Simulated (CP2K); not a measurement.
# Core excitations of methoxycyclopropane

Wanted: line positions and strengths at the C K edge of methoxycyclopropane.

Main program and level: CP2K 2026.2; linear-response TDDFT with core-valence separation, all-electron GAPW.

Most raw output is cut from this account.

**1. Set-up**

Bond lengths: C1–O2 1.421 Å, O2–C3 1.440 Å, C3–C4 1.502 Å, C3–C5 1.502 Å, C4–C5 1.501 Å, C1–H6 1.093 Å, C1–H7 1.094 Å, C1–H8 1.094 Å, C3–H9 1.086 Å, C4–H10 1.084 Å, C4–H11 1.083 Å, C5–H12 1.083 Å, C5–H13 1.084 Å. Angles: C1–O2–C3 112.7°, O2–C1–H6 108.5°, O2–C1–H7 110.4°, O2–C1–H8 110.2°, H6–C1–H7 108.8°, H6–C1–H8 108.8°, H7–C1–H8 110.1°, O2–C3–C4 114.8°, O2–C3–C5 116.0°, O2–C3–H9 118.2°, C4–C3–C5 59.9°, C4–C3–H9 116.5°, C5–C3–H9 118.2°, C3–C4–C5 60.0°.

**2. Geometry**

The start structure is a rough guess, built from the bonding pattern.

Input file run.inp:

```
&GLOBAL
  PROJECT mol
  RUN_TYPE GEO_OPT
  PRINT_LEVEL LOW
  PREFERRED_DIAG_LIBRARY SCALAPACK
&END GLOBAL
&MOTION
  &GEO_OPT
    OPTIMIZER BFGS
    MAX_ITER 60
    MAX_FORCE 6.0E-4
    MAX_DR 6.0E-3
    RMS_DR 3.0E-3
  &END GEO_OPT
&END MOTION
&FORCE_EVAL
  &DFT
    BASIS_SET_FILE_NAME BASIS_MOLOPT_UZH
    POTENTIAL_FILE_NAME POTENTIAL_UZH
    CHARGE 0
    &MGRID
      CUTOFF 320
      REL_CUTOFF 40
    &END MGRID
    &SCF
      EPS_SCF 1.0E-6
      MAX_SCF 60
    &END SCF
    &XC
      &XC_FUNCTIONAL PBE
      &END XC_FUNCTIONAL
    &END XC
  &END DFT
  &SUBSYS
    &CELL
      ABC 12 12 12
      PERIODIC XYZ
    &END CELL
    &TOPOLOGY
      &CENTER_COORDINATES
      &END CENTER_COORDINATES
    &END TOPOLOGY
    &COORD
      C     1.816500    0.769000    0.481400
      O     0.632900    0.134300    0.946200
      C    -0.074300   -0.557600   -0.099700
      C    -1.503700   -0.892200    0.220200
      C    -1.190400    0.204400   -0.755600
      H     2.288600    1.281300    1.323700
      H     1.575000    1.506900   -0.289600
      H     2.514200    0.025300    0.084900
      H     0.471300   -1.283400   -0.695600
      H    -1.882200   -0.613400    1.196700
      H    -1.903800   -1.821500   -0.166000
      H    -1.379500    0.020500   -1.806100
      H    -1.364600    1.226400   -0.440600
    &END COORD
    &KIND C
      BASIS_SET TZV2P-MOLOPT-PBE-GTH-q4
      POTENTIAL GTH-PBE-q4
    &END KIND
    &KIND O
      BASIS_SET TZV2P-MOLOPT-PBE-GTH-q6
      POTENTIAL GTH-PBE-q6
    &END KIND
    &KIND H
      BASIS_SET TZV2P-MOLOPT-PBE-GTH-q1
      POTENTIAL GTH-PBE-q1
    &END KIND
  &END SUBSYS
&END FORCE_EVAL
```

Started as:

```sh
$ OMP_NUM_THREADS=2 cp2k.psmp -i run.inp -o run.out
```

Run time: 4.7 min. Hardware: 2 threads of Arm Neoverse V2, shared host; peak memory 0.99 GiB; 7.9 min of CPU time.

The optimisation converged. Bond lengths (Å): C1–O2 1.432, O2–C3 1.410, C3–C4 1.495, C3–C5 1.513, C4–C5 1.523, C–H 1.089 to 1.105.

**3. C K edge, PBEh(45%), aug-cc-pVDZ**

One atom of each bonding pattern is excited: C1 (bonded to O and 3 H), C3 (bonded to 2 C, O and H) and C4 (bonded to 2 C and 2 H). In this conformer some atoms with the same bonds differ in their surroundings; their lines aren't computed.

Input file run.inp:

```
&GLOBAL
  PROJECT mol
  RUN_TYPE ENERGY
  PRINT_LEVEL LOW
  PREFERRED_DIAG_LIBRARY SCALAPACK
&END GLOBAL
&FORCE_EVAL
  &DFT
    BASIS_SET_FILE_NAME EMSL_BASIS_SETS
    POTENTIAL_FILE_NAME POTENTIAL
    AUTO_BASIS RI_XAS MEDIUM
    CHARGE 0
    &MGRID
      CUTOFF 300
      REL_CUTOFF 50
      NGRIDS 5
    &END MGRID
    &QS
      METHOD GAPW
    &END QS
    &POISSON
      PERIODIC NONE
      PSOLVER WAVELET
    &END POISSON
    &SCF
      SCF_GUESS ATOMIC
      EPS_SCF 1.0E-07
      MAX_SCF 60
    &END SCF
    &XC
      &XC_FUNCTIONAL
        &HYB_GGA_XC_PBEH
          _BETA 0.45
        &END HYB_GGA_XC_PBEH
      &END XC_FUNCTIONAL
      &HF
        FRACTION 0.45
        &MEMORY
          MAX_MEMORY 4800
        &END MEMORY
      &END HF
    &END XC
    &XAS_TDP
      &DONOR_STATES
        DEFINE_EXCITED BY_INDEX
        ATOM_LIST 1 3 4
        STATE_TYPES 1s 1s 1s
        N_SEARCH 5
        LOCALIZE
      &END DONOR_STATES
      TAMM_DANCOFF T
      N_EXCITED 30
      GRID C 150 200
      &KERNEL
        RI_REGION 3
        &XC_FUNCTIONAL
          &HYB_GGA_XC_PBEH
            _BETA 0.45
          &END HYB_GGA_XC_PBEH
        &END XC_FUNCTIONAL
        &EXACT_EXCHANGE
          FRACTION 0.45
        &END EXACT_EXCHANGE
      &END KERNEL
    &END XAS_TDP
    &LOCALIZE
    &END LOCALIZE
  &END DFT
  &SUBSYS
    &CELL
      ABC 13 13 13
      PERIODIC NONE
    &END CELL
    &TOPOLOGY
      &CENTER_COORDINATES
      &END CENTER_COORDINATES
    &END TOPOLOGY
    &COORD
      C     1.754391    0.795731    0.476837
      O     0.648508    0.044092    0.988630
      C    -0.064257   -0.592889   -0.047821
      C    -1.504531   -0.891083    0.220695
      C    -1.129600    0.179761   -0.794554
      H     2.260858    1.244085    1.339604
      H     1.415232    1.592570   -0.207357
      H     2.464374    0.143439   -0.062117
      H     0.526264   -1.325647   -0.609823
      H    -1.896857   -0.546485    1.175902
      H    -1.911909   -1.836578   -0.133421
      H    -1.278724   -0.021600   -1.854582
      H    -1.283748    1.214605   -0.491992
    &END COORD
    &KIND C
      BASIS_SET aug-cc-pVDZ
      POTENTIAL ALL
    &END KIND
    &KIND O
      BASIS_SET aug-cc-pVDZ
      POTENTIAL ALL
    &END KIND
    &KIND H
      BASIS_SET aug-cc-pVDZ
      POTENTIAL ALL
    &END KIND
  &END SUBSYS
&END FORCE_EVAL
```

It took 69 s on 2 threads; peak memory 1.9 GiB.

187 basis functions. The leading line of an atom is its first one with 35 % of the strongest within 2.5 eV of its lowest line over the strength cut. The first lines with a strength over 0.0015, states within 0.01 eV together:

```
                       atom  energy (eV)  states  strength, one atom
   C1 (bonded to O and 3 H)       284.84       1              0.0200
                                  285.31       1              0.0139
                                  285.64       1              0.0203
                                  285.76       1              0.0208
                                  286.40       1              0.0037
                                  286.61       1              0.0045
                                  286.86       1              0.0050
C3 (bonded to 2 C, O and H)       285.25       1              0.0207
                                  286.09       1              0.0112
                                  286.29       1              0.0018
                                  286.48       1              0.0201
                                  286.63       1              0.0314
                                  287.43       1              0.0020
                                  287.58       1              0.0018
 C4 (bonded to 2 C and 2 H)       284.04       1              0.0084
                                  284.39       1              0.0117
                                  284.72       1              0.0089
                                  285.01       1              0.0045
                                  285.38       1              0.0277
                                  285.59       1              0.0022
                                  285.85       1              0.0028
```

On this uncorrected scale the thresholds (GW2X ionisation energy less its shift, from the run below) lie at C1 286.9, C3 287.3 and C4 285.9 eV; lines above them are discretised continuum.

Broadened with Gaussians of full width 0.5 eV, alike atoms added (oscillator strength per eV; rows of zeros left out):

```
E (eV)    sum     C1     C3     C4
283.50  0.001  0.000  0.000  0.001
283.75  0.007  0.000  0.000  0.007
284.00  0.019  0.000  0.000  0.019
284.25  0.029  0.001  0.000  0.028
284.50  0.042  0.010  0.000  0.031
284.75  0.064  0.035  0.002  0.027
285.00  0.085  0.038  0.019  0.027
285.25  0.129  0.041  0.039  0.050
285.50  0.137  0.067  0.020  0.050
285.75  0.105  0.075  0.009  0.021
286.00  0.067  0.031  0.024  0.011
286.25  0.074  0.011  0.052  0.012
286.50  0.123  0.016  0.092  0.015
286.75  0.105  0.019  0.069  0.017
287.00  0.060  0.017  0.018  0.024
287.25  0.049  0.016  0.008  0.025
287.50  0.050  0.021  0.011  0.017
287.75  0.067  0.034  0.017  0.016
288.00  0.079  0.039  0.023  0.018
288.25  0.074  0.037  0.018  0.019
288.50  0.069  0.037  0.012  0.020
288.75  0.067  0.029  0.019  0.019
289.00  0.052  0.021  0.016  0.015
289.25  0.034  0.012  0.009  0.012
289.50  0.043  0.008  0.013  0.022
289.75  0.041  0.006  0.015  0.020
290.00  0.029  0.005  0.017  0.007
```

**4. GW2X correction, C K edge**

Changed: GW2X switched on. The orbitals of the earlier run with this functional and basis are copied in, so most of the SCF is skipped.

run.inp: that of step 3 with these lines changed.

```diff
@@ -25,3 +25,3 @@
     &SCF
-      SCF_GUESS ATOMIC
+      SCF_GUESS RESTART
       EPS_SCF 1.0E-07
@@ -64,2 +64,4 @@
       &END KERNEL
+      &GW2X
+      &END GW2X
     &END XAS_TDP
```

Run time: 30 s. Hardware: 2 threads; peak memory 2 GiB.

The closing ENERGY line (-230.951 Ha) differs from the SCF total energy (-232.193 Ha); it is printed after the GW2X step and isn't used here.

Against PBEh(45%) in aug-cc-pVDZ, the leading lines move by +6.57 eV (C1, to 291.41), +5.80 eV (C3, to 291.05) and +6.01 eV (C4, to 290.40).

```
atom  GW2X shift (eV)  core ionisation energy (eV)  leading line (eV)  term value (eV)
  C1             6.57                       293.52             291.41             2.11
  C3             5.80                       293.09             291.05             2.04
  C4             6.00                       291.86             290.40             1.46
```

**5. Another functional, C K edge**

Changed: functional from PBEh(45%) to PBE0.

run.inp: that of step 3 with these lines changed.

```diff
@@ -32,3 +32,2 @@
         &HYB_GGA_XC_PBEH
-          _BETA 0.45
         &END HYB_GGA_XC_PBEH
@@ -36,3 +35,3 @@
       &HF
-        FRACTION 0.45
+        FRACTION 0.25
         &MEMORY
@@ -57,3 +56,2 @@
           &HYB_GGA_XC_PBEH
-            _BETA 0.45
           &END HYB_GGA_XC_PBEH
@@ -61,3 +59,3 @@
         &EXACT_EXCHANGE
-          FRACTION 0.45
+          FRACTION 0.25
         &END EXACT_EXCHANGE
```

It took 69 s on 2 threads; peak memory 1.9 GiB; 2 min of CPU time.

Against PBEh(45%) in aug-cc-pVDZ, the leading line moves by -6.41 eV, to 278.43 eV; the strength of C1's goes from 0.0200 to 0.0045, so the two may not be the same state. For C3 and C4 the rule picks another line of the list in the two runs, so no shift is given. The next line of C1 over the strength cut lies 0.55 eV higher, against 0.47.

**6. GW2X on another functional, C K edge**

Changed: functional from PBEh(45%) to PBE0 and GW2X switched on. The orbitals of the earlier run with this functional and basis are copied in, so most of the SCF is skipped.

run.inp: that of step 3 with these lines changed.

```diff
@@ -25,3 +25,3 @@
     &SCF
-      SCF_GUESS ATOMIC
+      SCF_GUESS RESTART
       EPS_SCF 1.0E-07
@@ -32,3 +32,2 @@
         &HYB_GGA_XC_PBEH
-          _BETA 0.45
         &END HYB_GGA_XC_PBEH
@@ -36,3 +35,3 @@
       &HF
-        FRACTION 0.45
+        FRACTION 0.25
         &MEMORY
@@ -57,3 +56,2 @@
           &HYB_GGA_XC_PBEH
-            _BETA 0.45
           &END HYB_GGA_XC_PBEH
@@ -61,5 +59,7 @@
         &EXACT_EXCHANGE
-          FRACTION 0.45
+          FRACTION 0.25
         &END EXACT_EXCHANGE
       &END KERNEL
+      &GW2X
+      &END GW2X
     &END XAS_TDP
```

It took 30 s on 2 threads; peak memory 2 GiB.

The closing ENERGY line (-230.940 Ha) differs from the SCF total energy (-232.167 Ha); it is printed after the GW2X step and isn't used here.

Against PBEh(45%) in aug-cc-pVDZ, the leading line moves by +7.33 eV, to 292.17 eV. For C3 and C4 the rule picks another line of the list in the two runs, so no shift is given. The next line of C1 over the strength cut lies 0.55 eV higher, against 0.47.

```
atom  GW2X shift (eV)  core ionisation energy (eV)  leading line (eV)  term value (eV)
  C1            13.74                       293.31             292.17             1.14
  C3            12.98                       292.89             293.71            -0.82
  C4            13.19                       291.70             290.69             1.01
```

**7. Another basis, C K edge**

Changed: basis from aug-cc-pVDZ to pc-2.

run.inp: that of step 3 with these lines changed.

```diff
@@ -93,3 +93,3 @@
     &KIND C
-      BASIS_SET aug-cc-pVDZ
+      BASIS_SET pc-2
       POTENTIAL ALL
@@ -97,3 +97,3 @@
     &KIND O
-      BASIS_SET aug-cc-pVDZ
+      BASIS_SET pc-2
       POTENTIAL ALL
@@ -101,3 +101,3 @@
     &KIND H
-      BASIS_SET aug-cc-pVDZ
+      BASIS_SET pc-2
       POTENTIAL ALL
```

Run time: 1.7 min. Hardware: 2 threads; peak memory 3.2 GiB.

Against PBEh(45%) in aug-cc-pVDZ, the leading lines move by -0.04 eV (C1, to 284.80) and -0.03 eV (C3, to 285.22); the strength of C1's goes from 0.0200 to 0.0337. For C4 the rule picks another line of the list in the two runs, so no shift is given. The next line of C1 over the strength cut lies 0.61 eV higher, against 0.47.

```
                       atom  energy (eV)  states  strength, one atom
   C1 (bonded to O and 3 H)       284.80       1              0.0337
                                  285.41       1              0.0089
                                  285.75       1              0.0340
                                  285.86       1              0.0346
C3 (bonded to 2 C, O and H)       285.22       1              0.0288
                                  286.20       1              0.0219
                                  286.39       1              0.0451
                                  287.22       1              0.0016
 C4 (bonded to 2 C and 2 H)       284.12       1              0.0160
                                  284.45       1              0.0147
                                  284.73       1              0.0297
                                  285.38       1              0.0069
```

**8. A changed run, C K edge**

In this try the input is made faulty on purpose, to show what that does.

run.inp: that of step 3 with these lines changed.

```diff
@@ -25,3 +25,3 @@
     &SCF
-      SCF_GUESS ATOMIC
+      SCF_GUESS RESTART
       EPS_SCF 1.0E-07
@@ -48,3 +48,2 @@
         N_SEARCH 5
-        LOCALIZE
       &END DONOR_STATES
@@ -65,4 +64,2 @@
     &END XAS_TDP
-    &LOCALIZE
-    &END LOCALIZE
   &END DFT
```

Run time: 28 s. Hardware: 2 threads; peak memory 1.9 GiB; 50 s of CPU time.

The input has a fault: the core orbitals of equivalent atoms are not localised. Against PBEh(45%) in aug-cc-pVDZ, the leading lines stay where they were. For C4 the rule picks another line of the list in the two runs, so no shift is given.

The donor orbital has only 88 % of its charge on the excited atom.

```
                       atom  energy (eV)  states  strength, one atom
   C1 (bonded to O and 3 H)       284.84       1              0.0200
                                  285.31       1              0.0139
                                  285.64       1              0.0203
                                  285.76       1              0.0208
C3 (bonded to 2 C, O and H)       285.25       1              0.0208
                                  286.09       1              0.0112
                                  286.29       1              0.0018
                                  286.48       1              0.0200
 C4 (bonded to 2 C and 2 H)       284.38       1              0.0055
                                  284.75       1              0.0055
                                  285.01       1              0.0028
                                  285.26       1              0.0025
```

**9. The C K edge level by level**

```
           level  exact exchange (%)  C1 (eV)  C3 (eV)  C4 (eV)
            PBE0                  25   278.43  280.73*   277.49
       PBEh(45%)                  45   284.84   285.25  284.39*
     PBE0 + GW2X                  25   292.17  293.71*   290.69
PBEh(45%) + GW2X                  45   291.41   291.05  290.40*
```

Leading lines; a star marks one with a weaker line over the strength cut below it.

**10. Summary of results**

- C 1s ionisation energy, PBEh(45%) + GW2X: C1 293.52, C3 293.09 and C4 291.86 eV
- C K edge, leading lines, PBEh(45%) + GW2X: C1 291.41 eV, C3 291.05 eV and C4 290.40 eV

In words: At the C K edge the leading line of C1 moves from 278.4 eV (PBE0) to 284.8 eV (PBEh(45%)); with GW2X it lies at 292.2 eV (PBE0) and 291.4 eV (PBEh(45%)). At PBEh(45%) + GW2X the leading lines run from C4 (bonded to 2 C and 2 H) to C1 (bonded to O and 3 H) over 1.01 eV. Lines are vertical, at one geometry, with no vibrational structure. GW2X ionisation energies and lines can be off by 1 to 2 eV either way, and a good line position may hide errors that cancel. Atoms with the same bonds but other surroundings in this conformer are left out. These values hold no scalar relativity, about 0.1 eV for C 1s. Rydberg lines, and the discretised continuum above threshold, depend on the basis and the box.

[Logs are printed without paths, hosts, clocks, repeated set-up lines and the standing remarks that a program may print on its own settings, such as how far it seeks lower states.]

[Hosts, paths, dates, database ids (printed as entryN), source tags and the programs' standing remarks are cut or masked in the printed files.]
